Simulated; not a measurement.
# KVSe3 (model cell, started as cubic perovskite with V in the octahedra), mode at q = (0, 0, -0.5) of 100.3i cm⁻¹, pattern of space group no. 51: energy from the parent against largest atomic shift, fitted and tested on a withheld row

System: KVSe3 (model cell, started as cubic perovskite with V in the octahedra), mode at q = (0, 0, -0.5) of 100.3i cm⁻¹, pattern of space group no. 51, 2 K, 2 V and 6 Se in the cell. Cell as run: a = 4.859, b = 4.859, c = 9.718 Å, angles 90.0, 90.0, 90.0°, 10 atoms. From the study “KVSe3 (model cell, started as cubic perovskite with V in the octahedra): a soft mode frozen in”.

Method: DFT PBEsol, scalar-relativistic, plane waves, PAW; PAW set soft_1. Settings shared by all rows: cutoff 420 eV, Methfessel-Paxton occupations, smearing width 0.2 eV. Each path keeps the symmetry of its pattern, so a lower phase may lie along a pattern not tried. The phonon runs are without spin polarisation, although V often carries a moment. A phonon run warned that its eigensolver left some bands unconverged in a pass. The starting cell was built on a prototype and not taken from a measurement, so the phase need not exist.

Computed values, one withheld:

```csv
largest atomic shift (Å),energy from the parent (meV/atom)
0,0.00
0.04,-0.33
0.08,-1.24
0.14,-3.23
0.22,?
0.32,-5.34
0.45,14.16
```

**Question.** What energy from the parent should the row at largest atomic shift = 0.22 Å hold? Fit a suitable law to the other rows.

**Law.** Measured from the parent, where it is zero, the energy is expanded in even powers of the amplitude, as for a mode whose two signs are alike. In symbols, E = c2 u² + c4 u⁴ + c6 u⁶, with energy from the parent in meV/atom.

**Fit.** Least squares on 5 rows gives c2 = -194.72, c4 = 1479.9 and c6 = -854.392.

```csv
largest atomic shift (Å),computed,fit,computed − fit
0.04,-0.33,-0.308,-0.022
0.08,-1.24,-1.186,-0.054
0.14,-3.23,-3.254,0.024
0.32,-5.34,-5.339,-0.001
0.45,14.16,14.160,0.000
```

The quadratic term is negative, so the parent is unstable along this mode; the fit's minimum lies at u = 0.265 Å, 6.67 meV/atom down.

**Prediction.** At largest atomic shift = 0.22 Å the law predicts -6.055 meV/atom. The computed value is -5.36 meV/atom, 0.695 above the prediction (11.5 % of it). The row lies between fitted rows, so this is an interpolation. The miss is 24 times the rms residual of the fit, 0.028.

So the prediction fails: the law follows the fitted rows but not this one.

Measured cost of this study's runs, whether or not they are used above (PBEsol, KVSe3, cutoff 420 eV), all on 8 threads of Arm Neoverse V2, shared host:

| run | atoms | k-mesh | q-mesh | runs | wall time |
| --- | --- | --- | --- | --- | --- |
| SCF | 5 | 4×4×4 | – | 1 | 0.81 s |
| cell relaxation | 5 | 8×8×8 | – | 4 | 3.6 to 78 s each |
| DFPT phonons | 5 | 8×8×8 | – | 1 | 45 s |
| DFPT phonons | 5 | 8×8×8 | 2×2×2 | 1 | 3.4 min |
| SCF | 5 | 8×8×8 | – | 25 | 1.7 to 16 s each |
| cell relaxation | 5 | 8×8×6 | – | 1 | 16 s |
| DFPT phonons | 5 | 8×8×6 | – | 1 | 76 s |
| cell relaxation | 5 | 9×9×9 | – | 1 | 29 s |
| DFPT phonons | 5 | 9×9×9 | – | 1 | 3.6 min |
| SCF | 10 | 8×8×4 | – | 16 | 6 to 27 s each |
| cell relaxation | 10 | 8×8×4 | – | 1 | 7.8 min |
| cell relaxation | 10 | 8×4×6 | – | 1 | 58 s |
| DFPT phonons | 10 | 8×4×6 | – | 1 | 11 min |

[Logs are printed without paths, hosts, clocks, repeated set-up lines and the standing remarks that a program may print on its own settings, such as how far it seeks lower states.]

[Hosts, paths, dates, database ids (printed as entryN), source tags and the programs' standing remarks are cut or masked in the printed files.]
